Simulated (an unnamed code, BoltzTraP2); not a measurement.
## GeBr2 (invented, fluorite type): band edges, effective masses and transport

Aim: where do the bands of GeBr2 (invented, fluorite type) have their extrema, how heavy are electrons and holes, and what Seebeck coefficient follows?

Main program and level: unnamed code; DFT PBE, scalar-relativistic, plane waves, PAW.

## Step 1: The starting structure

It takes space group Fm-3m (No. 225, cubic). The conventional cell has a = 6.461 Å, b = 6.461 Å, c = 6.461 Å, α = 90.00°, β = 90.00°, γ = 90.00°. Ge has 8 Br at 2.80 Å nearest. Nearest to Br lie 4 Ge at 2.80 Å. Farther neighbours and most contacts between anions are not listed.

## Step 2: A first look on a coarse mesh

A cheap first run: it tells metal from semiconductor and sets the mesh and the occupations of what follows.

The input, input.yaml:

```yaml
crystal:
  lattice:
    - [0.0, 3.23039, 3.23039]
    - [3.23039, 0.0, 3.23039]
    - [3.23039, 3.23039, 0.0]
  atoms:
    - { symbol: Ge, position: [0.0, 0.0, 0.0] }
    - { symbol: Br, position: [0.25, 0.25, 0.25] }
    - { symbol: Br, position: [0.75, 0.75, 0.75] }
kpoints:
  mp_grid: { grid: [6, 6, 6] }
hamiltonian:
  xc: pbe
scf:
  occupations: { method: gaussian, width: 0.1 }
output:
  forces: true
  stress: true
  eigenvalues: true
```

Run with:

```console
dft run input.yaml --threads 2 --pin off --max-ram 5120MiB --backend cpu --events-out ev --progress --plain --runs-dir out
```

Numbers of over 12 decimals in the logs are rounded to 6 here.

Output:

```text
Engine: dft, aarch64-unknown-linux-gnu
Pseudopotentials: kind: paw
Pseudopotential: Ge, paw, valence charge 14, recommended cutoff 420 eV (normal), Ge.paw
Pseudopotential: Br, paw, valence charge 7, recommended cutoff 420 eV (normal), Br.paw
Functional definition: PBE
  parameter kappa = 0.804
  parameter beta = 0.066725
  exchange = pbe_x(kappa = kappa, mu = beta*pi^2/3)
  correlation = pbe_c(beta = beta)
Crystal: 3 atoms, lattice volume = 67.421 Å³
Basis set: ecut = 420 eV, 1363 PW (Γ), exchange–correlation on 64×64×64 points (8 copies of the dense FFT grid, shifted against one another)
Bands: 18, of which v1, the nominal top of the filled ones, is band 14 counted from 1 (13 counted from 0)
Symmetry: 48 space group operations
Space group: Fm-3m (ITA 225), of the structure as read, at distance tolerance 4.1e-5 Å
k-points: 16 of 216
Non-local potential: Ge, projectors of the file, l = 0: 2, l = 1: 2, l = 2: 3, l = 3: 1
Non-local potential: Br, projectors of the file, l = 0: 2, l = 1: 2, l = 2: 2
PAW form: soft (Blöchl's): semilocal exchange-correlation on the pseudo side does not see the compensation charge
PAW one-centre angular grid: Ge, 590 points (default); XC on 64 Gauss nodes
PAW one-centre angular grid: Br, 110 points (default); XC on 64 Gauss nodes
Initial density: superposition of atomic densities (neutral atoms: chi_scale 0, normalization atom), corrected by the library's trained network
Initial wavefunctions: pseudopotential atomic-orbital guess
Functional: x = pbe(κ = 0.804, μ = 0.219515), c = pbe(β = 0.066725)
SCF iter   1: F=—  HF=-9861.777101 eV  |F-HF|=—  |Δ(HF+E_count)|=         —  Δρ=1.14e-3  dr2=4.38e-4  ethr=1.77e-3  ⟨swp⟩=6.7  Hψ=1513  notcnv=0
preconditioner: auto → none  [insulator: Δε(μ)=1.453 eV  Ē_g=10.527 eV  σ=0.100 eV  W_gap=1.00  n_scr=14 (ndim 8)  ℏωp=19.2 eV  f_vac=0.045  D(μ)=0.00/eV (n_scr^D=0)  ε∞_Penn≈4.3]
SCF iter   2: F=—  HF=-9861.776394 eV  |F-HF|=—  |Δ(HF+E_count)|=   7.07e-4  Δρ=4.83e-4  dr2=6.22e-5  ethr=1.57e-6  ⟨swp⟩=3.0  Hψ=767  notcnv=0
SCF iter   3: F=—  HF=-9861.776663 eV  |F-HF|=—  |Δ(HF+E_count)|=   2.69e-4  Δρ=2.55e-4  dr2=1.81e-5  ethr=2.22e-7  ⟨swp⟩=2.0  Hψ=499  notcnv=0
SCF iter   4: F=—  HF=-9861.776794 eV  |F-HF|=—  |Δ(HF+E_count)|=   1.31e-4  Δρ=5.80e-5  dr2=1.47e-6  ethr=6.47e-8  ⟨swp⟩=2.6  Hψ=526  notcnv=0
SCF iter   5: F=—  HF=-9861.776799 eV  |F-HF|=—  |Δ(HF+E_count)|=   4.86e-6  Δρ=3.54e-5  dr2=1.58e-6  ethr=5.25e-9  ⟨swp⟩=2.2  Hψ=515  notcnv=0
SCF iter   6: F=-9861.776798 eV  HF=-9861.776798 eV  |F-HF|=3.70e-8  |Δ(HF+E_count)|=   3.81e-7  Δρ=9.11e-6  dr2=3.86e-8  ethr=3.57e-10  ⟨swp⟩=5.2  Hψ=1442  notcnv=0
SCF 1 converged in 6 iterations: F = -9861.776798 eV  dr2 = 3.86e-8
  greatest PAW one-centre occupation: 0.999 electrons in one spin orbital (limit 2), on the Ge atom at site 0 (counted from 0), in its partial waves of l = 2
SCF converged after 6 iterations
Free energy (F): -9861.776798 eV
Harris-Foulkes:  -9861.776798 eV  (|F-HF|=3.70e-8)
Internal energy: -9861.776798 eV  (E = F + TS)
E sigma→0 (E₀):  -9861.776798 eV
Fermi energy:    7.874280 eV
--- Per-component energies (eV) ---
  E_band       = -152.494572
  E_kinetic    = 382.381813
  E_local      = -2935.878996  (includes V_loc(G=0)·N_el)
  E_nonlocal   = 553.953041
  E_hartree    = 1221.748308
  E_xc         = -606.748945
  E_vxc        = -274.393162  (∫ρ·V_xc dr)
  E_paw        = -6505.764129  (= ΣΔE_a)
  E_vpaw       = -322.059750  (= ΣTr[D̂ρ^β])
  E_aug_tail   = 0.000269  (compensation charges beyond the density's cutoff)
  E_ewald      = -1971.468159
  E_smearing   = -0.000000  (= −TS)
  E_closure    = -0.000000  (closes the sum)
  Σ components = -9861.776798   (vs F -9861.776798, Δ=0.00e0)
--- Forces (eV/Å), atoms counted from 1 ---
  atom   1  Ge    -0.00000000     0.00000000     0.00000000
  atom   2  Br     0.00000000    -0.00000000    -0.00000000
  atom   3  Br     0.00000000    -0.00000000    -0.00000000
  max |Σ_I F_I| component: 1.85e-16 eV/Å
--- Stress (GPa, compression-positive) ---
       15.011615       0.000000       0.000000
       -0.000000      15.011615       0.000000
       -0.000000      -0.000000      15.011615
  P = ⅓ Tr σ = 15.0116 GPa (150.116 kbar)
--- Band table (eV; the first three rows and the last of 16) ---
  k-point 0: bands = [... 10 lower, 3.3363, 5.0190, 5.0190, 5.0190, 8.9742, 8.9742, 8.9742, 13.6352]
  k-point 1: bands = [... 10 lower, 3.2848, 4.8354, 4.8354, 6.0854, 9.2691, 9.3131, 9.3131, 14.3240]
  k-point 2: bands = [... 10 lower, 3.3622, 4.4263, 4.4263, 6.9037, 10.2509, 10.2509, 10.9133, 15.1559]
  k-point 15: bands = [... 10 lower, 4.7029, 5.6277, 6.5889, 6.9067, 10.7122, 10.9004, 11.7789, 14.7386]
```

Run time: 1.4 s. Hardware: 2 threads of Arm Neoverse V1, shared host; peak memory 0.3 GiB.

The column dr2 measures how far the density is from self-consistency, as an energy; F and HF (Harris–Foulkes) agree once it is small.

Numbers from this step:

```yaml
free_energy: -9861.7768 eV
pressure: 15.01 GPa
energy_per_atom: -3287.2589 eV
volume_per_atom: 22.47 Å³
vbm_k: 0, 0, -0.5
cbm_k: 0, 0.1667, 0.1667
gap_on_the_ground_state_mesh: 1.450 eV
direct_gap_on_the_ground_state_mesh: 2.439 eV
```

The cell starts compressed (15.0 GPa), and the mesh shows a gap of 1.45 eV.

## Step 3: Rough relaxation

The start is far from rest, so a rough relaxation on the coarse mesh comes first.

Changes to input.yaml since step 2:

```diff
@@ -19 +19,6 @@
   eigenvalues: true
+relax:
+  adjacent_minimum: "off"
+  f_tol: 0.05
+  max_steps: 80
+  cell: { stress_tol: 0.5 }
```

Output:

```text
[...]
Crystal: 3 atoms, lattice volume = 67.421 Å³
Basis set: ecut = 420 eV, 1363 PW (Γ), exchange–correlation on 64×64×64 points (8 copies of the dense FFT grid, shifted against one another)
Bands: 18, of which v1, the nominal top of the filled ones, is band 14 counted from 1 (13 counted from 0)
Symmetry: 48 space group operations
[...]
k-points: 16 of 216
[...]
SCF iter   1: F=—  HF=-9861.777101 eV  |F-HF|=—  |Δ(HF+E_count)|=         —  Δρ=1.14e-3  dr2=4.38e-4  ethr=1.77e-3  ⟨swp⟩=6.7  Hψ=1513  notcnv=0
[...]
SCF iter   6: F=-9861.776798 eV  HF=-9861.776798 eV  |F-HF|=3.70e-8  |Δ(HF+E_count)|=   3.81e-7  Δρ=9.11e-6  dr2=3.86e-8  ethr=3.57e-10  ⟨swp⟩=5.2  Hψ=1442  notcnv=0
SCF 1 converged in 6 iterations: F = -9861.776798 eV  dr2 = 3.86e-8
[...]
relax step   1: F+E_penalty+E_count = -9861.77679812 eV  Δ(F+E_penalty+E_count) = +0.000e0 eV  max|allowed force component| = 1.542e-17 eV/Å  Δτ_max = 0.0000 Å  P = +15.012 GPa  Ω = 67.421 Å³  (6 SCF iters, dr2 threshold 1.00e-7 eV, accepted)
Crystal: 3 atoms, lattice volume = 77.770 Å³
Basis set: ecut = 420 eV, 1471 PW (Γ), exchange–correlation on 64×64×64 points (8 copies of the dense FFT grid, shifted against one another)
[...]
iter 1 solved again at ethr=2.96e-4 eV; its pass at ethr=3.10e-3 eV (dr2=8.30e-2 eV) is discarded
[...]
SCF iter   6: F=-9862.368384 eV  HF=-9862.368384 eV  |F-HF|=1.05e-8  |Δ(HF+E_count)|=   4.72e-7  Δρ=5.34e-6  dr2=1.65e-8  ethr=1.07e-9  ⟨swp⟩=6.9  Hψ=1519  notcnv=0
SCF 2 converged in 6 iterations: F = -9862.368384 eV  dr2 = 1.65e-8
[...]
relax step   2: F+E_penalty+E_count = -9862.36838368 eV  Δ(F+E_penalty+E_count) = -5.916e-1 eV  max|allowed force component| = 3.516e-16 eV/Å  Δτ_max = 0.0000 Å  P = +4.478 GPa  Ω = 77.770 Å³  energy of the carried Pulay correction = -1.178e-3 eV  (6 SCF iters, dr2 threshold 3.00e-7 eV, accepted)
Crystal: 3 atoms, lattice volume = 83.187 Å³
Basis set: ecut = 420 eV, 1639 PW (Γ), exchange–correlation on 64×64×64 points (8 copies of the dense FFT grid, shifted against one another)
[...]
SCF iter   5: F=-9862.459371 eV  HF=-9862.459371 eV  |F-HF|=1.37e-7  |Δ(HF+E_count)|=   5.81e-6  Δρ=1.63e-5  dr2=1.38e-7  ethr=1.07e-9  ⟨swp⟩=5.7  Hψ=1587  notcnv=0
SCF 3 converged in 5 iterations: F = -9862.459371 eV  dr2 = 1.38e-7
relax step   3: F+E_penalty+E_count = -9862.45937056 eV  Δ(F+E_penalty+E_count) = -9.099e-2 eV  max|allowed force component| = 3.516e-16 eV/Å  Δτ_max = 0.0000 Å  P = +1.113 GPa  Ω = 83.187 Å³  energy of the carried Pulay correction = -1.731e-3 eV  (5 SCF iters, dr2 threshold 3.00e-7 eV, accepted)
[...]
relax step   4: F+E_penalty+E_count = -9862.46666676 eV  Δ(F+E_penalty+E_count) = -7.296e-3 eV  max|allowed force component| = 3.331e-16 eV/Å  Δτ_max = 0.0000 Å  P = +0.128 GPa  Ω = 85.148 Å³  energy of the carried Pulay correction = -1.921e-3 eV  (5 SCF iters, dr2 threshold 3.00e-7 eV, accepted)
Basis set: ecut = 420 eV, 1687 PW (Γ), exchange–correlation on 72×72×72 points (8 copies of the dense FFT grid, shifted against one another)
[...]
SCF iter   6: F=-9862.471801 eV  HF=-9862.471801 eV  |F-HF|=2.54e-8  |Δ(HF+E_count)|=   2.39e-7  Δρ=2.05e-6  dr2=2.51e-9  ethr=1.07e-11  ⟨swp⟩=4.9  Hψ=1429  notcnv=0
SCF 5 converged in 6 iterations: F = -9862.471801 eV  dr2 = 2.51e-9
relax step   5: F+E_penalty+E_count = -9862.47180117 eV  Δ(F+E_penalty+E_count) = -5.134e-3 eV  max|allowed force component| = 3.485e-16 eV/Å  Δτ_max = 0.0000 Å  P = +0.264 GPa  Ω = 85.148 Å³  stress off target by 2.64e-1 GPa  SCF on the basis re-selected at this cell (its energy is not comparable with the rows above)  (6 SCF iters)
basis re-selected at this cell: Δ(F+E_penalty+E_count) = -5.134e-3 eV, ΔP = +0.135 GPa vs the last step (what re-selecting the basis moved, of the pressure what is left beyond the Pulay correction that the steps carried, after the strain that the cell walked since its last selection, with what the two solves' SCF thresholds leave and, on support functions, any second-order correction that the steps lacked; it is no measure of the basis error at this ecutwfc). The dense FFT grid was sized anew with the basis: this SCF ran on 36×36×36 points, the steps before it on 32×32×32, so part of this shift can come from that change (see relax.cell in the input reference). [rest of the remark cut]
SCF converged after 6 iterations
Free energy (F): -9862.471801 eV
[...]
Internal energy: -9862.471801 eV  (E = F + TS)
E sigma→0 (E₀):  -9862.471801 eV
Fermi energy:    4.910119 eV
[...]
--- Stress (GPa, compression-positive) ---
        0.263521       0.000000      -0.000000
       -0.000000       0.263521      -0.000000
        0.000000       0.000000       0.263521
  P = ⅓ Tr σ = 0.2635 GPa (2.635 kbar)
--- Band table (eV; the first three rows and the last of 16) ---
  k-point 0: bands = [... 10 lower, 1.4211, 2.6191, 2.6191, 2.6191, 6.1880, 6.1880, 6.1880, 11.1117]
  k-point 1: bands = [... 10 lower, 1.3863, 2.5002, 2.5002, 3.2111, 6.3330, 6.4427, 6.4427, 11.7209]
  k-point 2: bands = [... 10 lower, 1.3497, 2.2369, 2.2369, 3.6387, 7.0625, 7.0625, 7.2543, 12.1293]
  k-point 15: bands = [... 10 lower, 2.3392, 2.6474, 3.6880, 3.8984, 6.9786, 7.7615, 7.9344, 11.2961]
--- Relaxed structure (4 steps of the walk, 4 accepted, 1 SCFs on fresh bases) ---
  F+E_penalty+E_count = -9862.47180117 eV   max|allowed force component| = 3.485e-16 eV/Å   (the final SCF, on the basis selected at the relaxed cell)
  cell:  # Å, volume = 85.1481 Å³
    - [0, 3.491791, 3.491791]
    - [3.491791, 0, 3.491791]
    - [3.491791, 3.491791, 0]
  atoms:
    - { symbol: Ge, position: [0, 0, 0] }
    - { symbol: Br, position: [0.25, 0.25, 0.25] }
    - { symbol: Br, position: [0.75, 0.75, 0.75] }
```

The job ended after 4.5 s (2 threads; peak memory 0.34 GiB; 8.5 s of CPU time).

The steps of the relaxation:

```
step  energy less that of the first step (eV)  largest force component (eV/Å)  pressure (GPa)  volume (Å³)
   1                                   0.0000                          0.0000           15.01        67.42
   2                                  -0.5916                          0.0000            4.48        77.77
   3                                  -0.6826                          0.0000            1.11        83.19
   4                                  -0.6899                          0.0000            0.13        85.15
  5*                                  -0.6950                          0.0000            0.26        85.15
```

Relaxation steps marked * repeat the geometry before them on a plane-wave basis chosen anew for their cell, so energy and pressure can jump there.

The run keeps the 48 symmetry operations that it works with, so distortions that break them were not tested.

```
conventional cell, symmetrised  before  after   change
                         a (Å)   6.461  6.984   +8.1 %
                         b (Å)   6.461  6.984   +8.1 %
                         c (Å)   6.461  6.984   +8.1 %
              volume (Å³/atom)   22.47  28.38  +26.3 %
```

Final coordinates:

```
Ge Br
1.0
     0.00000    3.49179    3.49179
     3.49179    0.00000    3.49179
     3.49179    3.49179    0.00000
Ge Br
1 2
Direct
  0.00000 0.00000 0.00000
  0.25000 0.25000 0.25000
  0.75000 0.75000 0.75000
```

Numbers from this step:

| Property | Result |
| --- | --- |
| free energy | -9862.4718 eV |
| pressure | 0.2635 GPa |
| energy per atom | -3287.4906 eV |
| volume per atom | 28.38 Å³ |
| VBM k | 0, -0.5, -0.5 |
| CBM k | 0, 0.3333, 0.3333 |
| gap on the ground-state mesh | 1.840 eV |
| direct gap on the ground-state mesh | 2.019 eV |

The relaxation ends with a pressure of 0.26 GPa.

## Step 4: Relaxing the structure

Band edges move by tens of meV for each per cent of volume, so cell and ions are relaxed before anything is read from the bands.

The input, input.yaml:

```yaml
crystal:
  lattice:
    - [0.0, 3.4917910873, 3.4917910873]
    - [3.4917910873, 0.0, 3.4917910873]
    - [3.4917910873, 3.4917910873, 0.0]
  atoms:
    - { symbol: Ge, position: [0.0, 0.0, 0.0] }
    - { symbol: Br, position: [0.25, 0.25, 0.25] }
    - { symbol: Br, position: [0.75, 0.75, 0.75] }
kpoints:
  mp_grid: { grid: [8, 8, 8] }
hamiltonian:
  xc: pbe
scf:
  occupations: { method: gaussian, width: 0.02 }
output:
  forces: true
  stress: true
  eigenvalues: true
relax:
  adjacent_minimum: "off"
  f_tol: 0.005
  max_steps: 80
  cell: { stress_tol: 0.05 }
```

Output:

```text
[...]
Crystal: 3 atoms, lattice volume = 85.148 Å³
Basis set: ecut = 420 eV, 1687 PW (Γ), exchange–correlation on 72×72×72 points (8 copies of the dense FFT grid, shifted against one another)
Bands: 18, of which v1, the nominal top of the filled ones, is band 14 counted from 1 (13 counted from 0)
Symmetry: 48 space group operations
[...]
k-points: 29 of 512
[...]
k-point 28: bands = [... 10 lower, 1.4386, 2.6856, 3.6650, 3.7612, 7.4255, 7.4255, 7.5162, 11.3551]
--- Relaxed structure (2 steps of the walk, 2 accepted, 1 SCFs on fresh bases) ---
[...]
cell:  # Å, volume = 85.7505 Å³
    - [0, 3.500007, 3.500007]
    - [3.500007, 0, 3.500007]
    - [3.500007, 3.500007, 0]
  atoms:
    - { symbol: Ge, position: [0, 0, 0] }
    - { symbol: Br, position: [0.250000, 0.25, 0.25] }
    - { symbol: Br, position: [0.750000, 0.750000, 0.750000] }
[key lines of the parts left out:]
SCF converged after 6 iterations
Free energy (F): -9862.472443 eV
Fermi energy:    4.804480 eV
P = ⅓ Tr σ = -0.0035 GPa (-0.035 kbar)
```

It took 5.2 s on 2 threads; peak memory 0.37 GiB; 10 s of CPU time.

Relaxation path:

```
step  energy less that of the first step (eV)  largest force component (eV/Å)  pressure (GPa)  volume (Å³)
   1                                   0.0000                          0.0000            0.26        85.15
   2                                  -0.0004                          0.0000            0.00        85.75
  3*                                  -0.0005                          0.0000            0.00        85.75
```

Relaxation steps marked * repeat the geometry before them on a plane-wave basis chosen anew for their cell, so energy and pressure can jump there.

The run keeps the 48 symmetry operations that it works with, so distortions that break them were not tested.

```
conventional cell, symmetrised  before  after  change
                         a (Å)   6.984  7.000  +0.2 %
                         b (Å)   6.984  7.000  +0.2 %
                         c (Å)   6.984  7.000  +0.2 %
              volume (Å³/atom)   28.38  28.58  +0.7 %
```

The relaxed structure:

```
Ge Br
1.0
     0.00000    3.50001    3.50001
     3.50001    0.00000    3.50001
     3.50001    3.50001    0.00000
Ge Br
1 2
Direct
  0.00000 0.00000 0.00000
  0.25000 0.25000 0.25000
  0.75000 0.75000 0.75000
```

Numbers from this step:

| Item | Value |
| --- | --- |
| free energy | -9862.4724 eV |
| pressure | -0.003548 GPa |
| energy per atom | -3287.4908 eV |
| volume per atom | 28.58 Å³ |
| CBM k | 0, 0.25, 0.25 |
| gap on the ground-state mesh | 1.787 eV |
| direct gap on the ground-state mesh | 2.007 eV |

The cell grew by 0.7 % in volume.

## Step 5: Tight relaxation

The runs that follow take small differences, which need a base closer to rest than an ordinary relaxation gives.

input.yaml, the sections that differ from step 4:

```yaml
crystal:
  lattice:
    - [0.0, 3.500006809, 3.500006809]
    - [3.500006809, 0.0, 3.500006809]
    - [3.500006809, 3.500006809, 0.0]
  atoms:
    - { symbol: Ge, position: [0.0, 0.0, 0.0] }
    - { symbol: Br, position: [0.25, 0.25, 0.25] }
    - { symbol: Br, position: [0.75, 0.75, 0.75] }
scf:
  occupations: { method: fixed }
relax:
  adjacent_minimum: "off"
  f_tol: 0.001
  max_steps: 60
  cell: { stress_tol: 0.01 }
# kpoints, hamiltonian, output: as in step 4
```

Output:

```text
[...]
Crystal: 3 atoms, lattice volume = 85.751 Å³
Basis set: ecut = 420 eV, 1687 PW (Γ), exchange–correlation on 72×72×72 points (8 copies of the dense FFT grid, shifted against one another)
Bands: 18, of which v1, the nominal top of the filled ones, is band 14 counted from 1 (13 counted from 0)
Symmetry: 48 space group operations
[...]
k-points: 29 of 512
[...]
--- Relaxed structure (1 steps of the walk, 1 accepted, 1 SCFs on fresh bases) ---
[...]
cell:  # Å, volume = 85.7505 Å³
    - [0.0, 3.500006809, 3.500006809]
    - [3.500006809, 0.0, 3.500006809]
    - [3.500006809, 3.500006809, 0.0]
  atoms:
    - { symbol: Ge, position: [0.0, 0.0, 0.0] }
    - { symbol: Br, position: [0.25, 0.25, 0.25] }
    - { symbol: Br, position: [0.750000, 0.750000, 0.750000] }
[key lines of the parts left out:]
SCF converged after 7 iterations
Free energy (F): -9862.472443 eV
Fermi energy:    3.911033 eV
P = ⅓ Tr σ = -0.0035 GPa (-0.035 kbar)
```

Run time: 4.7 s. Hardware: 2 threads; peak memory 0.37 GiB.

Little changed from the start: no atom moved by 0.005 Å and no cell edge by 0.1 %.

Numbers from this step:

- pressure: -0.003545 GPa

[end of part 1 of 4]

[Launcher and loader lines and one remark on files are left out of these logs.]

[Logs are printed without paths, hosts, clocks, repeated set-up lines and the standing remarks that a program may print on its own settings, such as how far it seeks lower states.]

[Hosts, paths, dates, database ids (printed as entryN), source tags and the programs' standing remarks are cut or masked in the printed files.]
